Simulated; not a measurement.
## One crystal, many levels of theory: WS2/WSe2 (heterobilayer)

Wanted: a ladder of band gaps for WS2/WSe2 (heterobilayer), from density functionals to G0W0.

Calculated with an electronic-structure code; density functionals, hybrids and G0W0, plane waves, PAW.

## (1) The starting structure

The cell holds 6 atoms: 2 W, 2 S and 2 Se. Its edges and angles: a = 3.217 Å, b = 3.217 Å, c = 42.200 Å, α = 90.0°, β = 90.0°, γ = 120.0°. Regions: layer 1 (WS2), 3 atoms (1 W and 2 S); layer 2 (WSe2), 3 atoms (1 W and 2 Se). Vacuum lies along c.

The structure was relaxed with PBE-D3(BJ). At the settings of the band run the largest force is still 0.13 eV/Å. The runs that relaxed it are not among those shown. Spin-orbit coupling is left out unless a step names it. The default PAW set here is soft_2. Its files were made with PBE. The Coulomb interaction is cut off across the vacuum.

## (2) PBE on the 9×9×1 mesh

Levels along a band path and on the mesh show where this functional puts the band edges.

This step: DFT, PBE, plane waves, PAW.

input.yaml reads:

```yaml
crystal:
  lattice:
    - [3.2169147064, 0.0, 0.0]
    - [-1.6084573532, 2.7859298575, 0.0]
    - [0.0, 0.0, 42.2]
  atoms:
    - { symbol: W, position: [0.3333333333, 0.6666666667, 0.4241976863] }
    - { symbol: S, position: [0.6666666667, 0.3333333333, 0.4610237451] }
    - { symbol: S, position: [0.6666666667, 0.3333333333, 0.3873417235] }
    - { symbol: W, position: [0.6666666667, 0.3333333333, 0.5721340865] }
    - { symbol: Se, position: [0.3333333333, 0.6666666667, 0.6126582765] }
    - { symbol: Se, position: [0.3333333333, 0.6666666667, 0.5316312001] }
  periodic: [true, true, false]
kpoints:
  mp_grid: { grid: [9, 9, 1] }
  band_path:
    path:
      - [0, 0, 0]
      - [0.5, 0, 0]
      - [0.3333333333333, 0.3333333333333, 0]
      - [0, 0, 0]
    npoints: 10
hamiltonian:
  xc: pbe
scf:
  occupations: { method: fermi_dirac, width: 0.02 }
  n_extra_bands: 6
output:
  eigenvalues: true
  forces: true
  stress: true
  write_density: true
  write_potential: true
  elf: true
  volumetric_format: npy
```

Started as:

```console
$ dft run input.yaml --threads 3 --pin off --max-ram 92160MiB --backend cuda --events-out ev --progress --plain --runs-dir out --devices 1 --max-vram 13GiB  # rebuilt from the run's record
```

Numbers of over 12 decimals in the logs are rounded to 6 here.

The log of the run:

```text
scf.n_extra_bands = 6 over 36 filled bands (N_el = 72.0): the run solves 42 bands
GPUs: using 1 of 1 available (devices: 1).
Engine: dft, x86_64-unknown-linux-gnu
Pseudopotentials: kind: paw
Pseudopotential: W, paw, valence charge 14, recommended cutoff 420 eV (normal), W.paw
Pseudopotential: S, paw, valence charge 6, recommended cutoff 420 eV (normal), S.paw
Pseudopotential: Se, paw, valence charge 16, recommended cutoff 420 eV (normal), Se.paw
Functional definition: PBE
  parameter kappa = 0.804
  parameter beta = 0.066725
  exchange = pbe_x(kappa = kappa, mu = beta*pi^2/3)
  correlation = pbe_c(beta = beta)
device memory: the entry about to start is reckoned to put 6.1 GiB on a device that reports 43.3 GiB free (of which the cap on the GPU budget leaves the run 13.0 GiB)
GPU FFT provider: cuFFT
GPU libraries: cuBLAS 13.8.2, cuFFT 12.4.0, cuSOLVER 12.3.4
Crystal: 6 atoms, lattice volume = 378.201 Å³
Basis set: ecut = 420 eV, 7521 PW (Γ), exchange–correlation on 48×48×576 points (8 copies of the dense FFT grid, shifted against one another)
Bands: 42, of which v1, the nominal top of the filled ones, is band 36 counted from 1 (35 counted from 0)
Symmetry: 6 space group operations
Space group: P3m1 (ITA 156), of the structure as read, at distance tolerance 7.2e-5 Å
k-points: 12 of 81 (time reversal used)
Non-local potential: W, projectors of the file, l = 0: 3, l = 1: 2, l = 2: 2, l = 3: 1
Non-local potential: S, projectors of the file, l = 0: 2, l = 1: 2, l = 2: 2
Non-local potential: Se, projectors of the file, l = 0: 2, l = 1: 2, l = 2: 3, l = 3: 1
PAW form: soft (Blöchl's): semilocal exchange-correlation on the pseudo side does not see the compensation charge
PAW one-centre angular grid: W, 590 points (default); XC on 64 Gauss nodes
PAW one-centre angular grid: S, 110 points (default); XC on 64 Gauss nodes
PAW one-centre angular grid: Se, 590 points (default); XC on 64 Gauss nodes
Initial density: superposition of atomic densities (neutral atoms: chi_scale 0, normalization atom), corrected by the library's trained network
Initial wavefunctions: pseudopotential atomic-orbital guess
GPU buffer pool allocated for 165888 grid points (all kernels)
GPU transforms: local potential and band sums: pruned to the plane-wave sphere, on 24×24×288
Functional: x = pbe(κ = 0.804, μ = 0.219515), c = pbe(β = 0.066725)
SCF iter   1: F=—  HF=-33515.923718 eV  |F-HF|=—  |Δ(HF+E_count)|=         —  Δρ=2.84e-3  dr2=7.33e-2  ethr=1.77e-3  ⟨swp⟩=13.3  Hψ=3049  notcnv=0
preconditioner: auto → Resta (q_TF=auto, 2.069 Å⁻¹)  ε∞=3.0  [insulator: Δε(μ)=1.105 eV  Ē_g=8.171 eV  σ=0.020 eV  W_gap=1.00  n_scr=26 (ndim 8)  ℏωp=11.5 eV  f_vac=0.691  D(μ)=0.00/eV (n_scr^D=0)  ε∞_Penn≈3.0  vacuum switching on, ρ_ref=4.8e-3 e/Å³]
SCF iter   2: F=—  HF=-33515.935797 eV  |F-HF|=—  |Δ(HF+E_count)|=   1.21e-2  Δρ=2.03e-3  dr2=9.44e-2  ethr=1.02e-4  ⟨swp⟩=4.2  Hψ=1211  notcnv=0  defer=16
SCF iter   3: F=—  HF=-33515.930512 eV  |F-HF|=—  |Δ(HF+E_count)|=   5.29e-3  Δρ=1.11e-3  dr2=5.17e-3  ethr=1.02e-4  ⟨swp⟩=3.3  Hψ=784  notcnv=0  defer=16
SCF iter   4: F=—  HF=-33515.933024 eV  |F-HF|=—  |Δ(HF+E_count)|=   2.51e-3  Δρ=5.01e-4  dr2=2.95e-3  ethr=7.18e-6  ⟨swp⟩=3.5  Hψ=991  notcnv=0  defer=16
SCF iter   5: F=—  HF=-33515.932839 eV  |F-HF|=—  |Δ(HF+E_count)|=   1.85e-4  Δρ=1.24e-4  dr2=7.38e-5  ethr=4.09e-6  ⟨swp⟩=2.7  Hψ=761  notcnv=0  defer=16
SCF iter   6: F=—  HF=-33515.933251 eV  |F-HF|=—  |Δ(HF+E_count)|=   4.12e-4  Δρ=6.90e-5  dr2=4.88e-5  ethr=1.03e-7  ⟨swp⟩=3.8  Hψ=1154  notcnv=0  defer=16
SCF iter   7: F=—  HF=-33515.933250 eV  |F-HF|=—  |Δ(HF+E_count)|=   4.37e-7  Δρ=2.65e-5  dr2=8.92e-6  ethr=6.77e-8  ⟨swp⟩=2.6  Hψ=692  notcnv=0  defer=16
SCF iter   8: F=—  HF=-33515.933251 eV  |F-HF|=—  |Δ(HF+E_count)|=   4.95e-7  Δρ=9.87e-6  dr2=7.45e-7  ethr=1.24e-8  ⟨swp⟩=3.2  Hψ=898  notcnv=0  defer=16
SCF iter   9: F=—  HF=-33515.933251 eV  |F-HF|=—  |Δ(HF+E_count)|=   1.85e-7  Δρ=7.16e-6  dr2=5.10e-7  ethr=1.03e-9  ⟨swp⟩=3.2  Hψ=1073  notcnv=0  defer=16
SCF iter  10: F=-33515.933251 eV  HF=-33515.933251 eV  |F-HF|=2.43e-8  |Δ(HF+E_count)|=   4.97e-8  Δρ=2.26e-6  dr2=3.27e-8  ethr=1.39e-10  ⟨swp⟩=25.8  Hψ=6658  notcnv=0
SCF 1 converged in 10 iterations: F = -33515.933251 eV  dr2 = 3.27e-8
  Residual-converged pass: ⟨swp⟩=1.2  Hψ=554  notcnv=0  max |occ|·‖R‖ = 7.0e-9 eV (tolerance 1.0e-8 eV)  dr2=3.27e-8  dr2_onsite=4.65e-9  max |Δocc| = 4.9e-20
[...]
device memory: the entry about to start is reckoned to put 4.1 GiB on a device that reports 43.2 GiB free (of which the cap on the GPU budget leaves the run 13.0 GiB)
NSCF: frozen V_eff on 31 k-points
WARN: The input density's exchange-correlation potential varies sharply where the density is thin. Do not read a vacuum level from v_tot or v_xc, or from such a field of the output density. On a cell that repeats whose density bears no net charge and no dipole along the vacuum's axis use v_es (v_loc + v_h of the components); under efield.dipole_correction with no amplitude use v_es + v_field, which holds any external [...]
SCF converged after 10 iterations
Free energy (F): -33515.933251 eV
Harris-Foulkes:  -33515.933251 eV  (|F-HF|=2.43e-8)
Internal energy: -33515.933251 eV  (E = F + TS)
E sigma→0 (E₀):  -33515.933251 eV
Fermi energy:    -4.550865 eV
--- Per-component energies (eV) ---
  E_band       = -2278.059817
  E_kinetic    = 1356.163875
  E_local      = -361395.414718  (includes V_loc(G=0)·N_el)
  E_nonlocal   = -1132.679091
  E_hartree    = 179784.391880
  E_xc         = -938.857145
  E_vxc        = -852.034529  (∫ρ·V_xc dr)
  E_paw        = -22148.548645  (= ΣΔE_a)
  E_vpaw       = 177.184728  (= ΣTr[D̂ρ^β])
  E_aug_tail   = -0.001320  (compensation charges beyond the density's cutoff)
  E_ewald      = 170959.011913
  E_smearing   = -0.000000  (= −TS)
  E_closure    = 0.000000  (closes the sum)
  Σ components = -33515.933251   (vs F -33515.933251, Δ=0.00e0)
--- Forces (eV/Å), atoms counted from 1 ---
  atom   1  W      0.00000000     0.00000000    -0.09014559
  atom   2  S      0.00000000    -0.00000000    -0.02301804
  atom   3  S      0.00000000    -0.00000000    -0.11315762
  atom   4  W     -0.00000000    -0.00000000     0.07466437
  atom   5  Se     0.00000000     0.00000000     0.13213855
  atom   6  Se     0.00000000     0.00000000     0.01950714
  max |Σ_I F_I| component: 1.12e-5 eV/Å
--- 2D stress c σ (N/m, compression-positive) ---
        4.308773       0.000000       0.000000
        0.000000       4.308773       0.000000
        0.000000       0.000000       0.000000
  P = ½ c Tr σ = 4.3088 N/m
--- Band table (eV; the first three rows and the last of 12) ---
  k-point 0: bands = [... 32 lower, -5.9989, -5.9989, -5.8503, -5.1056, -2.9258, -2.9258, -2.7350, -2.7350, ... 2 higher]
  k-point 1: bands = [... 32 lower, -6.3264, -6.1224, -5.8719, -5.3746, -3.0622, -2.9999, -2.9062, -2.5732, ... 2 higher]
  k-point 2: bands = [... 32 lower, -6.6339, -6.4867, -6.3235, -5.9886, -3.4401, -3.1912, -3.0315, -2.6943, ... 2 higher]
  k-point 11: bands = [... 32 lower, -7.9149, -7.5719, -5.7547, -5.0403, -4.0618, -3.0614, -2.7253, -2.0423, ... 2 higher]
```

Run time: 9.9 s. Hardware: 1 × NVIDIA H100 80GB HBM3 (shared by 6 runs) with 3 threads of AMD EPYC 7R13 (Zen 3), shared host; peak memory 1.1 GiB; 8.9 s of CPU time.

Reading the cycles: dr2 is the Hartree energy of the density residual (eV), the measure of convergence; HF is the Harris–Foulkes estimate of the energy, which meets the free energy F at convergence.

This step gave:

- filled bands: 36
- gap: 0.9785 eV
- valence top at: K
- conduction bottom at: K
- least direct gap: 0.9785 eV
- cell height: 42.2 Å
- thickness between outer atoms: 9.508 Å
- ionisation potential (top face): 4.992 eV
- electron affinity (top face): 4.014 eV

Over mesh and path the gap is 0.978 eV, direct, at k = (0.333, 0.333, 0.000). The program's warnings for this run: xc potential rough in thin density.

## (3) PBE+SOC on the 9×9×1 mesh

This run has two-component orbitals with spin-orbit coupling.

This step: DFT, PBE with spin-orbit coupling, plane waves, PAW.

Edit input.yaml of step 2 so:

```diff
@@ -16,8 +16,4 @@
   band_path:
-    path:
-      - [0, 0, 0]
-      - [0.5, 0, 0]
-      - [0.3333333333333, 0.3333333333333, 0]
-      - [0, 0, 0]
-    npoints: 10
+    path: [[0.0, 0.0, 0.0], [0.5, 0.0, 0.0], [0.3333333333, 0.3333333333, 0.0]]
+    npoints: 1
 hamiltonian:
@@ -26,3 +22,6 @@
   occupations: { method: fermi_dirac, width: 0.02 }
-  n_extra_bands: 6
+  n_extra_bands: 12
+magnetization:
+  noncollinear: true
+  spin_orbit: true
 output:
```

The log of the run:

```text
[...]
GPUs: using 1 of 1 available (devices: 1).
[...]
non-collinear run that drives no moment, with spin-orbit: no starting moment large enough to seed its density (crystal.atoms[].spin), no starting occupations that ask for one, no magnetisation constraint and no magnetic field, so the semilocal B_xc is pinned to zero
[...]
GPU FFT provider: cuFFT
GPU libraries: cuBLAS 13.8.2, cuFFT 12.4.0, cuSOLVER 12.3.4
Crystal: 6 atoms, lattice volume = 378.201 Å³
Basis set: ecut = 420 eV, 7521 PW (Γ), exchange–correlation on 48×48×576 points (8 copies of the dense FFT grid, shifted against one another)
Bands: 84, of which v1, the nominal top of the filled ones, is band 72 counted from 1 (71 counted from 0)
Symmetry: 6 space group operations + 6 with time reversal
[...]
k-points: 12 of 81 (time reversal used)
[...]
atom   2  S      0.00000000    -0.00000000    -0.02381198
  atom   3  S     -0.00000000     0.00000000    -0.11070869
  atom   4  W     -0.00000000    -0.00000000     0.07494882
  atom   5  Se     0.00000000     0.00000000     0.13987761
  atom   6  Se     0.00000000     0.00000000     0.01000788
  max |Σ_I F_I| component: 1.42e-5 eV/Å
--- 2D stress c σ (N/m, compression-positive) ---
        4.242791       0.000000       0.000000
        0.000000       4.242791       0.000000
        0.000000       0.000000       0.000000
  P = ½ c Tr σ = 4.2428 N/m
--- Band table (eV; the first three rows and the last of 12) ---
  k-point 0: bands = [... 68 lower, -5.7400, -5.7400, -5.0563, -5.0563, -2.9949, -2.9949, -2.9490, -2.9490, ... 8 higher]
  k-point 1: bands = [... 68 lower, -5.8308, -5.7824, -5.3535, -5.3052, -3.1981, -3.1558, -2.9569, -2.9255, ... 8 higher]
  k-point 2: bands = [... 68 lower, -6.2977, -6.2900, -5.9255, -5.9229, -3.5005, -3.4860, -3.1811, -3.1679, ... 8 higher]
  k-point 11: bands = [... 68 lower, -5.9581, -5.5309, -5.2320, -4.8211, -4.0863, -4.0620, -3.1813, -3.0691, ... 8 higher]
[key lines of the parts left out:]
SCF converged after 12 iterations
Magnetization: |M| = 0.0000 μB,  M = (+0.0000, +0.0000, +0.0000) μB
Free energy (F): -33565.468412 eV
Fermi energy:    -4.456281 eV
```

The job ended after 13 s (1 × NVIDIA H100 80GB HBM3 (shared by 6 runs) with 3 threads; peak memory 1.4 GiB; 16 s of CPU time).

Numbers from this step:

- gap: 0.7348 eV
- valence top at: K
- conduction bottom at: K
- least direct gap: 0.7348 eV
- cell height: 42.2 Å
- thickness between outer atoms: 9.508 Å
- ionisation potential (top face): 4.770 eV
- electron affinity (top face): 4.035 eV

Over mesh and listed points the gap is 0.735 eV, direct, at k = (0.333, 0.333, 0.000). PBE+SOC against PBE: 0.735 − 0.978 = −0.243 eV, with the same mesh, set of files (read in its fully relativistic form for the spin-orbit run) and cutoff, and both edges at the same k points. The spin-orbit run sees mesh and listed points alone, so its gap is an upper bound: the coupling can move an edge off these points, the more so as this crystal has no centre of inversion, and the change over the zone, its sign included where it is small, is not known. The program's warnings for this run: xc potential rough in thin density.

## (4) HSE06 on the 9×9×1 mesh

HSE06 mixes in a quarter of exact exchange at short range.

This step: DFT, HSE06, plane waves, PAW.

Edit input.yaml of step 3 so:

```diff
@@ -19,16 +19,7 @@
 hamiltonian:
-  xc: pbe
+  xc: hse06
 scf:
-  occupations: { method: fermi_dirac, width: 0.02 }
-  n_extra_bands: 12
-magnetization:
-  noncollinear: true
-  spin_orbit: true
+  occupations: { method: fixed }
+  n_extra_bands: 6
 output:
   eigenvalues: true
-  forces: true
-  stress: true
-  write_density: true
-  write_potential: true
-  elf: true
-  volumetric_format: npy
```

The log of the run:

```text
[...]
GPUs: using 1 of 1 available (devices: 1).
[...]
davidson cushion auto → on  (no smearing: the cushion is to keep the highest requested band from converging to the state above it; pin scf.eigensolver.cushion to override)
[...]
GPU FFT provider: cuFFT
GPU libraries: cuBLAS 13.8.2, cuFFT 12.4.0, cuSOLVER 12.3.4
Crystal: 6 atoms, lattice volume = 378.201 Å³
Basis set: ecut = 420 eV, 7521 PW (Γ)
[...]
k-point 0: bands = [... 32 lower, -6.5007, -6.5007, -6.3132, -5.5037, -2.6328, -2.6328, -2.4748, -2.4748, ... 2 higher]
  k-point 1: bands = [... 32 lower, -6.8682, -6.6762, -6.3523, -5.8044, -2.8194, -2.7204, -2.6678, -2.2426, ... 2 higher]
  k-point 2: bands = [... 32 lower, -7.2721, -7.1108, -6.8642, -6.4899, -3.2536, -2.9814, -2.8080, -2.3900, ... 2 higher]
  k-point 11: bands = [... 32 lower, -8.7479, -8.3177, -6.1705, -5.4117, -4.0266, -2.9103, -2.4446, -1.6743, ... 2 higher]
  the weakly bound empty levels are not read free of the cell's end (exact_exchange)
[key lines of the parts left out:]
Free energy (F): -33521.942217 eV
Fermi energy:    -5.411706 eV
```

Elapsed: 51 s, on 1 × NVIDIA H100 80GB HBM3 (shared by 6 runs) with 3 threads; peak memory 2.1 GiB.

This step gave:

```
gap                             : 1.385 eV
valence top at                  : K
conduction bottom at            : K
least direct gap                : 1.385 eV
ionisation potential (top face) : 5.382 eV
electron affinity (top face)    : 3.997 eV
exact-exchange fraction         : 0.25
```

Over mesh and listed points the gap is 1.385 eV, direct, at k = (0.333, 0.333, 0.000). HSE06 against PBE: 1.385 − 0.978 = +0.407 eV, with the same mesh, files and cutoff, and both edges at the same k points.

## (5) G0W0@PBE, 9×9×1 mesh, 733 empty bands, screening to 90 eV

G0W0 replaces the xc potential by a self-energy built once from the orbitals of the start. Levels are corrected in the window of bands that the input names, at points of the mesh.

This step: G0W0 on PBE, plane waves, PAW.

Edit input.yaml of step 4 so:

```diff
@@ -15,11 +15,12 @@
   mp_grid: { grid: [9, 9, 1] }
-  band_path:
-    path: [[0.0, 0.0, 0.0], [0.5, 0.0, 0.0], [0.3333333333, 0.3333333333, 0.0]]
-    npoints: 1
 hamiltonian:
-  xc: hse06
+  xc: pbe
 scf:
   occupations: { method: fixed }
-  n_extra_bands: 6
-output:
-  eigenvalues: true
+  convergence: { dr2_threshold: 1.0e-10 }
+gw:
+  n_empty_bands: 733
+  ecut_chi: 90.0
+  qp_bands: [v2, c2]
+  qp_kpoints: band_edges
+  screening: { model: contour_deformation }
```

The log of the run:

```text
GPUs: using 1 of 1 available (devices: 1).
[...]
GPU FFT provider: cuFFT
GPU libraries: cuBLAS 13.8.2, cuFFT 12.4.0, cuSOLVER 12.3.4
Crystal: 6 atoms, lattice volume = 378.201 Å³
Basis set: ecut = 420 eV, 7521 PW (Γ)
Bands: 44, of which v1, the nominal top of the filled ones, is band 36 counted from 1 (35 counted from 0)
Symmetry: 6 space group operations
[...]
k-points: 12 of 81 (time reversal used)
[...]
1    38     -2.9994   -13.7756    -4.0186   -18.2855  0.7418    -2.5021    -2.5081  root
[...]
11    35     -5.7541   -18.7446     0.3914   -18.1608  0.7428    -5.9471    -5.9465  root
    11    36     -5.0397   -18.3564     0.4444   -17.6855  0.7454    -5.2670    -5.2662  root
    11    37     -4.0613   -15.7870    -3.4910   -19.7193  0.7422    -3.6163    -3.6200  root
    11    38     -3.0608   -15.7576    -3.8050   -19.9776  0.7395    -2.6421    -2.6458  root
[key lines of the parts left out:]
SCF converged after 14 iterations
Free energy (F): -33515.933293 eV
Fermi energy:    -5.039701 eV
```

Wall time 1.8 min (1 × NVIDIA H100 80GB HBM3 (shared by 6 runs) with 3 threads); peak memory 3.7 GiB.

Numbers from this step:

```
bands summed                                    : 769
plane waves in the screening matrix             : 791
G0W0 gap over the corrected points              : 1.646 eV
k of the valence top                            : 0.3333, 0.3333, 0
k of the conduction bottom                      : 0.3333, 0.3333, 0
starting gap on the mesh                        : 0.9784 eV
Z at the valence top                            : 0.7454
Z at the conduction bottom                      : 0.7422
least direct G0W0 gap over the corrected points : 1.646 eV
```

Over 9 of 12 irreducible mesh points the G0W0 gap is 1.646 eV, direct, at k = (0.333, 0.333, 0.000). The PBE gap of this run on the mesh is 0.978 eV. The two states that bound the G0W0 gap lie that far apart at the start, so the correction of the gap is 1.646 − 0.978 = +0.668 eV. The program's warnings for this run: eigensolver not converged.

(Part 1 of 2 ends here.)

[Paths, hosts, dates, memory and timing lines, banners, echoed tables and standing remarks are left out of the program output.]

[Logs are printed without paths, hosts, clocks, repeated set-up lines and the standing remarks that a program may print on its own settings, such as how far it seeks lower states.]

[Runs of the session that timed out or met a known fault of the program may be left out.]

[Cells called generated may have been cut or substituted from an entry of the Crystallography Open Database or the Materials Project.]

[Hosts, paths, dates, database ids (printed as entryN), source tags and the programs' standing remarks are cut or masked in the printed files.]
